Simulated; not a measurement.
# Calculated records

### CaCd2AsP (built on the sites of a database entry of CaCd2P2): phonons and vibrational spectra

The structure is trigonal, space group P3m1 (No. 156). The conventional cell has a = 4.348 Å, b = 4.348 Å, c = 7.118 Å, α = 90.00°, β = 90.00°, γ = 120.00°. Nearest to Ca lie 3 P at 3.03 Å and 3 As at 3.04 Å. Cd has 3 As at 2.68 Å and 1 P at 2.77 Å nearest. Nearest to Cd lie 3 P at 2.65 Å and 1 As at 2.88 Å. Nearest to P lie 4 Cd at 2.65 to 2.77 Å and 3 Ca at 3.03 Å. Nearest to As lie 4 Cd at 2.68 to 2.88 Å and 3 Ca at 3.04 Å. Farther neighbours are not listed.

```
method                                                  : DFT r2SCAN, scalar-relativistic, plane waves, PAW
program                                                 : unnamed code
settings of one run                                     : cutoff 500 eV, 6×6×4 k-mesh, 2×2×1 q-mesh, fixed occupations
cost                                                    : 2 runs, 14 min in all on 8 threads of Arm Neoverse V2, shared host (the runs of this entry)
notes                                                   : The structure was built from a prototype and need not be the compound’s stable phase. The program’s warnings: phonon interpolation lacks quadrupole term. The q mesh is too sparse to interpolate, so only the solved wavevectors are given. The program warns that the interpolation holds no quadrupole term, so branches close to Γ can be off in this crystal. The starting cell was built on a prototype and not taken from a measurement, so the phase need not exist. With the macroscopic field of the longitudinal modes the top of the zone-centre spectrum lies at 274 cm⁻¹, against 225 cm⁻¹ without it. [rest of the remark cut]
space group (within 0.01 Å)                             : P3m1
volume per atom                                         : 23.3 Å³
gap on the k-mesh                                       : 0.983 eV
highest optical mode at the zone centre (no LO-TO term) : 225 cm⁻¹
top of the zone-centre spectrum with the field          : 274 cm⁻¹
lowest optical zone-centre mode                         : 70.9 cm⁻¹
mean high-frequency dielectric constant                 : 10.7
mean static dielectric constant                         : 20.9
largest Born charge (third of the trace)                : -3.47 e
lowest mode on the q mesh (acoustic modes at Γ apart)   : 52.9 cm⁻¹
imaginary modes on the 2×2×1 q mesh                     : none
```

The structure is a minimum as far as tested: no mode is imaginary at the 2 irreducible wavevectors of the 2×2×1 mesh, and the softest away from the acoustic zeros lies at 53 cm⁻¹. Without the field, the optical modes at Γ span 71 to 225 cm⁻¹.

[Logs are printed without paths, hosts, clocks, repeated set-up lines and the standing remarks that a program may print on its own settings, such as how far it seeks lower states.]

[Hosts, paths, dates, database ids (printed as entryN), source tags and the programs' standing remarks are cut or masked in the printed files.]
